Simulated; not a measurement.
# The 3-layer blue phosphorene (AB) under a gate, part 3 of 3

Wanted: Fermi level and gate voltage of the 3-layer blue phosphorene (AB) as it is charged.

Plane-wave DFT, PBE-D3(BJ), built-in PAW.

So far. Step 7 (Gated layer, added electrons 7×10¹³ per cm²): Against the uncharged case this takes +4.29 V.

## (8) Gated layer, added electrons 11×10¹³ per cm²

File input.yaml:

```yaml
crystal:
  lattice:
    - [3.2533959501, 0.0, 0.0]
    - [-1.6266979751, 2.8175235414, 0.0]
    - [0.0, 0.0, 51.0029824715]
  atoms:
    - { symbol: P, position: [0.6666666667, 0.3333333333, 0.3931142656] }
    - { symbol: P, position: [0.3333333333, 0.6666666667, 0.4174990233] }
    - { symbol: P, position: [0.0, 0.0, 0.48261686] }
    - { symbol: P, position: [0.6666666667, 0.3333333333, 0.5070003919] }
    - { symbol: P, position: [0.6666666667, 0.3333333333, 0.582460511] }
    - { symbol: P, position: [0.3333333333, 0.6666666667, 0.6068857344] }
  periodic: [true, true, false]
  symmetry: { detect: true }
total_charge: -0.100832
kpoints:
  mp_grid: { grid: [66, 66, 1] }
  band_path:
    path: [[0, 0, 0], [0.5, 0, 0], [0.33333333, 0.33333333, 0], [0, 0, 0]]
    npoints: 16
hamiltonian:
  xc: pbe
  dispersion: d3bj
scf:
  occupations: { method: fermi_dirac, width: 0.05 }
  convergence: { dr2_threshold: 1.0e-10 }
output:
  forces: true
  eigenvalues: true
  write_potential: true
  write_density: true
  volumetric_format: npy
external_charges:
  - { charge: 0, barrier: 10, axis: 3, height: 33.453, sigma: 0.25 }
  - { charge: 0.100832, axis: 3, height: 34.953, sigma: 0.33 }
```

On the command line:

```sh
> dft run input.yaml --threads 4 --pin off --max-ram 12288MiB --backend cpu --events-out ev --progress --plain --runs-dir out
```

Numbers of over 12 decimals in the logs are rounded to 6 here.

What it wrote:

```text
[...]
Crystal: 6 atoms, lattice volume = 467.520 Å³
Basis set: ecut = 420 eV, 9315 PW (Γ), exchange–correlation on 48×48×720 points (8 copies of the dense FFT grid, shifted against one another)
Bands: 22, of which v1, the nominal top of the filled ones, is band 15 counted from 1 (14 counted from 0)
Symmetry: 6 space group operations
[...]
k-points: 397 of 4356 (time reversal used)
[...]
--- Band table (eV; the first three rows and the last of 397) ---
  k-point 0: bands = [... 11 lower, -3.0867, -3.0407, -3.0407, -2.5072, 0.6060, 0.6060, 0.6442, 0.9127, ... 3 higher]
  k-point 1: bands = [... 11 lower, -3.0963, -3.0776, -3.0500, -2.5049, 0.5974, 0.6178, 0.6772, 0.9045, ... 3 higher]
  k-point 2: bands = [... 11 lower, -3.1840, -3.1245, -3.0775, -2.4986, 0.5653, 0.6528, 0.7784, 0.8741, ... 3 higher]
  k-point 396: bands = [... 11 lower, -4.8698, -4.8202, -4.8100, -4.6243, -1.4113, -0.9587, -0.8737, 1.6075, ... 3 higher]
[key lines of the parts left out:]
SCF converged after 14 iterations
Free energy (F): -4535.589630 eV
Fermi energy:    -1.445230 eV
```

Run time: 2.9 min. Hardware: 4 threads of Arm Neoverse V2, shared host; peak memory 3.2 GiB; 11 min of CPU time.

Running mean over a fixed 2.7 Å (it still follows the layers) of the planar mean; beyond a gate it holds the 10 eV model barrier. Electron's electrostatic potential energy less the Fermi level against z:

```csv
z (Å),electron's electrostatic potential energy less the Fermi level (eV)
4,4.64
6,4.64
8,4.64
10,4.64
12,4.64
14,4.64
16,4.64
18,3.79
20,-7.66
22,-3.82
24,-4.33
26,-7.16
28,1.54
30,-9.81
32,-2.65
34,7.23
36,8.32
38,8.25
40,8.25
42,8.25
44,8.25
46,8.25
```

Against the uncharged case this takes +6.34 V.

## (9) Gated layer, added electrons -2×10¹³ per cm²

input.yaml, as its differences from that of step 8:

```diff
@@ -14,3 +14,3 @@
   symmetry: { detect: true }
-total_charge: -0.100832
+total_charge: 0.018333
 kpoints:
@@ -29,2 +29,3 @@
   eigenvalues: true
+  dos: { projected: true, e_range: [-3, 3], de: 0.01 }
   write_potential: true
@@ -32,4 +33,5 @@
   volumetric_format: npy
+  elf: true
 external_charges:
   - { charge: 0, barrier: 10, axis: 3, height: 33.453, sigma: 0.25 }
-  - { charge: 0.100832, axis: 3, height: 34.953, sigma: 0.33 }
+  - { charge: -0.018333, axis: 3, height: 34.953, sigma: 0.33 }
```

What it wrote:

```text
[...]
Crystal: 6 atoms, lattice volume = 467.520 Å³
Basis set: ecut = 420 eV, 9315 PW (Γ), exchange–correlation on 48×48×720 points (8 copies of the dense FFT grid, shifted against one another)
Bands: 21, of which v1, the nominal top of the filled ones, is band 15 counted from 1 (14 counted from 0)
Symmetry: 6 space group operations
[...]
k-points: 397 of 4356 (time reversal used)
[...]
--- Band table (eV; the first three rows and the last of 397) ---
  k-point 0: bands = [... 11 lower, -6.7094, -6.3758, -6.3758, -6.0097, -2.7631, -2.7631, -2.7281, -2.6496, ... 2 higher]
  k-point 1: bands = [... 11 lower, -6.7187, -6.4127, -6.3853, -6.0077, -2.7718, -2.7512, -2.6949, -2.6583, ... 2 higher]
  k-point 2: bands = [... 11 lower, -6.7463, -6.5189, -6.4131, -6.0024, -2.8036, -2.7161, -2.6915, -2.6019, ... 2 higher]
  k-point 396: bands = [... 11 lower, -8.4931, -8.4348, -8.0745, -7.9547, -4.5973, -4.5588, -4.2431, -1.9007, ... 2 higher]
[key lines of the parts left out:]
SCF converged after 14 iterations
Free energy (F): -4535.355063 eV
Fermi energy:    -5.755483 eV
```

Run time: 2.6 min. Hardware: 4 threads; peak memory 3.2 GiB.

Against the uncharged case this takes -1.71 V.

## (10) Gated layer, added electrons -6×10¹³ per cm²

input.yaml, as its differences from that of step 9:

```diff
@@ -14,3 +14,3 @@
   symmetry: { detect: true }
-total_charge: 0.018333
+total_charge: 0.054999
 kpoints:
@@ -36,2 +36,2 @@
   - { charge: 0, barrier: 10, axis: 3, height: 33.453, sigma: 0.25 }
-  - { charge: -0.018333, axis: 3, height: 34.953, sigma: 0.33 }
+  - { charge: -0.054999, axis: 3, height: 34.953, sigma: 0.33 }
```

What it wrote:

```text
[...]
Crystal: 6 atoms, lattice volume = 467.520 Å³
Basis set: ecut = 420 eV, 9315 PW (Γ), exchange–correlation on 48×48×720 points (8 copies of the dense FFT grid, shifted against one another)
Bands: 21, of which v1, the nominal top of the filled ones, is band 15 counted from 1 (14 counted from 0)
Symmetry: 6 space group operations
[...]
k-points: 397 of 4356 (time reversal used)
[...]
--- Band table (eV; the first three rows and the last of 397) ---
  k-point 0: bands = [... 11 lower, -7.8631, -7.2577, -7.2577, -7.0685, -3.9709, -3.9709, -3.9373, -3.8361, ... 2 higher]
  k-point 1: bands = [... 11 lower, -7.8557, -7.2944, -7.2671, -7.0667, -3.9795, -3.9590, -3.9040, -3.8448, ... 2 higher]
  k-point 2: bands = [... 11 lower, -7.8465, -7.4004, -7.2949, -7.0616, -4.0114, -3.9238, -3.8782, -3.7996, ... 2 higher]
  k-point 396: bands = [... 11 lower, -9.6761, -9.6062, -8.9095, -8.9016, -5.8084, -5.7315, -5.1031, -3.0817, ... 2 higher]
[key lines of the parts left out:]
SCF converged after 14 iterations
Free energy (F): -4535.085857 eV
Fermi energy:    -6.850979 eV
```

The job ended after 2.8 min (4 threads; peak memory 3.2 GiB).

The density of states has structure finer than the step of the table below, so its rows give means over 0.2 eV, whole bins alone (the curve runs from -3 to 1.99 eV). Peaks (eV: height): -2.67: 4.42, -2.49: 4.27, -2.08: 7.71, -1.59: 7.93, -0.73: 5.87, -0.08: 6.76, 1.65: 4.59.

The density of states by energy, zero at the Fermi level; means over each step:

energy (eV), density of states (states/eV a cell) and a bar:
```
     -2.8       2.62 #############
     -2.6       3.54 #################
     -2.4       2.80 ##############
     -2.2       3.10 ###############
     -2.0       4.12 ####################
     -1.8       4.11 ####################
     -1.6       6.15 ##############################
     -1.4       2.57 #############
     -1.2       2.28 ###########
     -1.0       2.36 ###########
     -0.8       3.82 ###################
     -0.6       1.28 ######
     -0.4       1.01 #####
     -0.2       2.46 ############
      0.0       0.93 #####
      0.2       0.00 
      0.4       0.00 
      0.6       0.06 
      0.8       0.76 ####
      1.0       0.96 #####
      1.2       2.31 ###########
      1.4       2.38 ############
      1.6       3.40 #################
      1.8       3.12 ###############
```

Against the uncharged case this takes -4.02 V.

## (11) The series together

This step: plane-wave DFT, PBE-D3(BJ), built-in PAW; charging by gates.

The potential behind each gate is read from every run and counted from the uncharged case.

Voltage on the gate against the layer's Fermi level, from the uncharged case. Gate voltage against added electrons:

```csv
added electrons (10¹³ per cm²),gate voltage (V)
-6.00,-4.02
-2.00,-1.71
0.00,0
1.00,1.01
2.00,1.60
4.00,2.71
7.00,4.29
11.00,6.34
```

Charge step over voltage step between neighbouring densities. Total capacitance against added electrons:

```csv
added electrons (10¹³ per cm²),total capacitance (µF/cm²)
-4.00,2.77
-1.00,1.88
0.50,1.59
1.50,2.68
3.00,2.90
5.50,3.03
9.00,3.13
```

Work function of the face away from the gate. Table of work function of the far face by added electrons:

```csv
added electrons (1e13 /cm²),work function of the far face (eV)
-6.00,5.09
-2.00,5.22
0.00,4.95
1.00,4.63
2.00,4.63
4.00,4.64
7.00,4.64
11.00,4.64
```

By hand: 10¹³ electrons per cm² are 0.001 e/Å², which by Gauss's law end a field of 0.181 V/Å. At 11×10¹³ electrons per cm² the field towards a gate is 1.990 V/Å, which over the 4 Å from the outer atoms would drop 7.96 V; the run needs 6.34 V.

## (12) Varying the input

This step: plane-wave DFT, PBE-D3(BJ), built-in PAW.

An input spoilt on purpose, to show how the run answers: it repeats the earlier run at 1 × 10¹³ added electrons per cm² with scf.mixing to algorithm: broyden, beta: 1.0, ndim: 1, preconditioner: none, and scf.max_iter set to 60.

input.yaml, the sections that differ from step 10:

```yaml
total_charge: -0.009167
scf:
  occupations: { method: fermi_dirac, width: 0.05 }
  convergence: { dr2_threshold: 1.0e-10 }
  mixing: { algorithm: broyden, beta: 1.0, ndim: 1, preconditioner: none }
  max_iter: 60
output:
  forces: true
  eigenvalues: true
  write_potential: true
  write_density: true
  volumetric_format: npy
external_charges:
  - { charge: 0, barrier: 10, axis: 3, height: 33.453, sigma: 0.25 }
  - { charge: 0.009167, axis: 3, height: 34.953, sigma: 0.33 }
# crystal, kpoints, hamiltonian: as in step 10
```

What it wrote:

```text
Engine: dft, aarch64-unknown-linux-gnu
Pseudopotentials: kind: paw
Pseudopotential: P, paw, valence charge 5, recommended cutoff 420 eV (normal), P.paw
Functional definition: PBE
  parameter kappa = 0.804
  parameter beta = 0.066725
  exchange = pbe_x(kappa = kappa, mu = beta*pi^2/3)
  correlation = pbe_c(beta = beta)
Crystal: 6 atoms, lattice volume = 467.520 Å³
Basis set: ecut = 420 eV, 9315 PW (Γ), exchange–correlation on 48×48×720 points (8 copies of the dense FFT grid, shifted against one another)
Bands: 22, of which v1, the nominal top of the filled ones, is band 15 counted from 1 (14 counted from 0)
Symmetry: 6 space group operations
Space group: P3m1 (ITA 156), of the structure as read, at distance tolerance 7.8e-5 Å
k-points: 397 of 4356 (time reversal used)
Non-local potential: P, projectors of the file, l = 0: 2, l = 1: 2, l = 2: 2
PAW form: soft (Blöchl's): semilocal exchange-correlation on the pseudo side does not see the compensation charge
PAW one-centre angular grid: P, 110 points (default); XC on 64 Gauss nodes
Initial density: superposition of atomic densities (neutral atoms: chi_scale 0, normalization atom, screened)
Initial wavefunctions: pseudopotential atomic-orbital guess
Functional: x = pbe(κ = 0.804, μ = 0.219515), c = pbe(β = 0.066725)
SCF iter   1: F=—  HF=-4535.799701 eV  |F-HF|=—  |Δ(HF+E_count)|=         —  Δρ=1.92e-2  dr2=1.32e0  ethr=3.10e-3  ⟨swp⟩=16.7  Hψ=95497  notcnv=0
SCF iter   2: F=—  HF=-4535.609134 eV  |F-HF|=—  |Δ(HF+E_count)|=   1.91e-1  Δρ=4.74e-3  dr2=5.34e-1  ethr=3.10e-3  ⟨swp⟩=4.2  Hψ=23580  notcnv=0  defer=358  κ⁻¹=1.0e0(r=1)
SCF iter   3: F=—  HF=-4537.848479 eV  |F-HF|=—  |Δ(HF+E_count)|=    2.24e0  Δρ=2.31e-2  dr2=2.21e2  ethr=1.78e-3  ⟨swp⟩=6.0  Hψ=29621  notcnv=0  defer=565  κ⁻¹=1.0e0(r=1)
SCF iter   4: F=—  HF=-4536.177024 eV  |F-HF|=—  |Δ(HF+E_count)|=    1.67e0  Δρ=1.11e-2  dr2=1.78e1  ethr=1.78e-3  ⟨swp⟩=5.5  Hψ=26225  notcnv=0  defer=194  κ⁻¹=1.0e0(r=1)
SCF iter   5: F=—  HF=-4595.188828 eV  |F-HF|=—  |Δ(HF+E_count)|=    5.90e1  Δρ=8.63e-2  dr2=6.44e3  ethr=1.78e-3  ⟨swp⟩=23.3  Hψ=164234  notcnv=0  defer=642  κ⁻¹=1.0e0(r=1)
SCF iter   6: F=—  HF=-5179.783079 eV  |F-HF|=—  |Δ(HF+E_count)|=    5.85e2  Δρ=1.94e-1  dr2=2.34e4  ethr=1.78e-3  ⟨swp⟩=33.9  Hψ=274934  notcnv=0  defer=2148  κ⁻¹=1.0e0(r=1)
SCF iter   7: F=—  HF=-18359.034794 eV  |F-HF|=—  |Δ(HF+E_count)|=    1.32e4  Δρ=3.28e-1  dr2=2.29e4  ethr=1.78e-3  ⟨swp⟩=46.0  Hψ=535213  notcnv=4692  defer=2421  κ⁻¹=1.0e0(r=1)
SCF iter   8: F=—  HF=-26856.912335 eV  |F-HF|=—  |Δ(HF+E_count)|=    8.50e3  Δρ=2.77e-1  dr2=6.66e4  ethr=1.78e-3  ⟨swp⟩=46.0  Hψ=539771  notcnv=4900  defer=2690  κ⁻¹=1.0e0(r=1)
SCF iter   9: F=—  HF=-35327.199188 eV  |F-HF|=—  |Δ(HF+E_count)|=    8.47e3  Δρ=3.10e-1  dr2=7.46e4  ethr=1.78e-3  ⟨swp⟩=46.0  Hψ=501963  notcnv=4103  defer=2627  κ⁻¹=1.0e0(r=1)
WARN: SCF iteration 9: the Harris–Foulkes energy stands at -3.5327e4 eV, against -4535.6091 eV at iteration 2 (that of least residual so far), and has stood under the runaway watch's bar for 3 iterations running; the SCF is not ended for it (`scf.max_iter` in the input reference has the rule and what to try)
```

The job ended after 10 min (4 threads; peak memory 3.2 GiB).

Residual by cycle:

cycle, log10 residual and a bar from the least value:
```
        1        0.1 ##
        2       -0.3 
        3        2.3 ###############
        4        1.3 #########
        5        3.8 ########################
        6        4.4 ###########################
        7        4.4 ###########################
        8        4.8 ##############################
        9        4.9 ##############################
```

The run was cut off at its time limit.

After 9 cycles the residual stands at 74617.

The fault put into the input: mixing far too strong.

## (13) A changed input

Another changed input: it repeats the earlier run at 1 × 10¹³ added electrons per cm² with kpoints.mp_grid.grid from [66, 66, 1] to [53, 53, 1].

input.yaml, as its differences from that of step 12:

```diff
@@ -16,3 +16,3 @@
 kpoints:
-  mp_grid: { grid: [66, 66, 1] }
+  mp_grid: { grid: [53, 53, 1] }
   band_path:
@@ -26,4 +26,2 @@
   convergence: { dr2_threshold: 1.0e-10 }
-  mixing: { algorithm: broyden, beta: 1.0, ndim: 1, preconditioner: none }
-  max_iter: 60
 output:
```

What it wrote:

```text
[...]
Crystal: 6 atoms, lattice volume = 467.520 Å³
Basis set: ecut = 420 eV, 9315 PW (Γ), exchange–correlation on 48×48×720 points (8 copies of the dense FFT grid, shifted against one another)
Bands: 22, of which v1, the nominal top of the filled ones, is band 15 counted from 1 (14 counted from 0)
Symmetry: 6 space group operations
[...]
k-points: 261 of 2809 (time reversal used)
[...]
SCF iter   1: F=—  HF=-4535.799669 eV  |F-HF|=—  |Δ(HF+E_count)|=         —  Δρ=1.92e-2  dr2=1.32e0  ethr=3.10e-3  ⟨swp⟩=16.6  Hψ=62713  notcnv=0
[...]
SCF iter  13: F=-4535.493529 eV  HF=-4535.493529 eV  |F-HF|=4.27e-11  |Δ(HF+E_count)|=  4.59e-10  Δρ=4.00e-8  dr2=2.89e-11  ethr=1.00e-12  ⟨swp⟩=21.4  Hψ=57692  notcnv=0
SCF 1 converged in 13 iterations: F = -4535.493529 eV  dr2 = 2.89e-11
[...]
SCF converged after 13 iterations
Free energy (F): -4535.493529 eV
[...]
Internal energy: -4535.491938 eV  (E = F + TS)
E sigma→0 (E₀):  -4535.492733 eV
Entropy (-TS):   -0.001591 eV (-0.265 meV/atom)
Fermi energy:    -4.107937 eV
[...]
--- Forces (eV/Å), atoms and charges each counted from 1 ---
  atom   1  P      0.00000000    -0.00000000     0.00147515
  atom   2  P     -0.00000000     0.00000000    -0.00035606
  atom   3  P     -0.00000000    -0.00000000     0.00618639
  atom   4  P     -0.00000000     0.00000000    -0.00831432
  atom   5  P      0.00000000    -0.00000000    -0.01333658
  atom   6  P     -0.00000000     0.00000000    -0.13799940
  external charge   1     0.00000000     0.00000000     0.15317186
  external charge   2     0.00000000     0.00000000    -0.00082744
  max |Σ_I F_I| component, the external charges' with the atoms': 3.98e-7 eV/Å
--- Band table (eV; the first three rows and the last of 261) ---
  k-point 0: bands = [... 11 lower, -5.7441, -5.7103, -5.7103, -5.1162, -1.8456, -1.8456, -1.8228, -1.7469, ... 3 higher]
  k-point 1: bands = [... 11 lower, -5.7671, -5.7590, -5.7247, -5.1130, -1.8602, -1.8271, -1.7749, -1.7552, ... 3 higher]
  k-point 2: bands = [... 11 lower, -5.9261, -5.8024, -5.7666, -5.1044, -1.9102, -1.8115, -1.7730, -1.7093, ... 3 higher]
  k-point 260: bands = [... 11 lower, -7.5512, -7.5196, -7.3780, -7.2156, -3.7502, -3.6101, -3.5225, -0.9581, ... 3 higher]
```

Elapsed: 2 min, on 4 threads; peak memory 2.3 GiB; 7.9 min of CPU time.

```csv
quantity,this run,earlier run,difference
"potential beyond the upper barrier and gate, less the barrier, from the Fermi level (eV)",3.583,3.583,0
```

Nothing in the table moves by 0.01 in its unit.

The change did no harm here.

## (14) Summary of results

```yaml
gap_with_uncharged_gates: 0.958 eV
gate_voltage_at_6x1e13_holes_per_cm2: -4.02 V
gate_voltage_at_11x1e13_electrons_per_cm2: +6.34 V
total_capacitance_near_9x1e13_electrons_per_cm2: 3.13 µF/cm²
```

Putting 11×10¹³ electrons per cm² on the layer takes +6.34 V on the gate; how far the Fermi level moves against the bands is taken for single layers without spin and with an even electron count alone. Between the first holes and the first electrons the voltage runs over 2.71 V: the drop across the plates for that charge, plus the way of the Fermi level through the region of the 0.96 eV gap. The zero of the voltage lies where the smearing puts the uncharged Fermi level. Plates 4 Å apart would give 2.21 µF/cm² in vacuum; the computed total runs from 1.6 to 3.13 µF/cm². A value over that of the plates means that the screening charge has its centre outside the outer atoms; a low density of states works the other way. Few carriers sample few k-points, so the slopes at the lowest densities depend on the mesh and on the temperature. The gates are charged sheets behind model barriers, not atoms.

[Logs are printed without paths, hosts, clocks, repeated set-up lines and the standing remarks that a program may print on its own settings, such as how far it seeks lower states.]

[Hosts, paths, dates, database ids (printed as entryN), source tags and the programs' standing remarks are cut or masked in the printed files.]

[Maps of the electrostatic potential energy from the program leave out the sawtooth potential of an applied field or a dipole correction, so their vacuum need not be flat; planar profiles and work functions include it.]

[The density of states shown here was stored with 400 of the rows of the run's finer table, so its peaks can read low, often by over a quarter, or be missed, and its means over a window can be off by a tenth or more.]
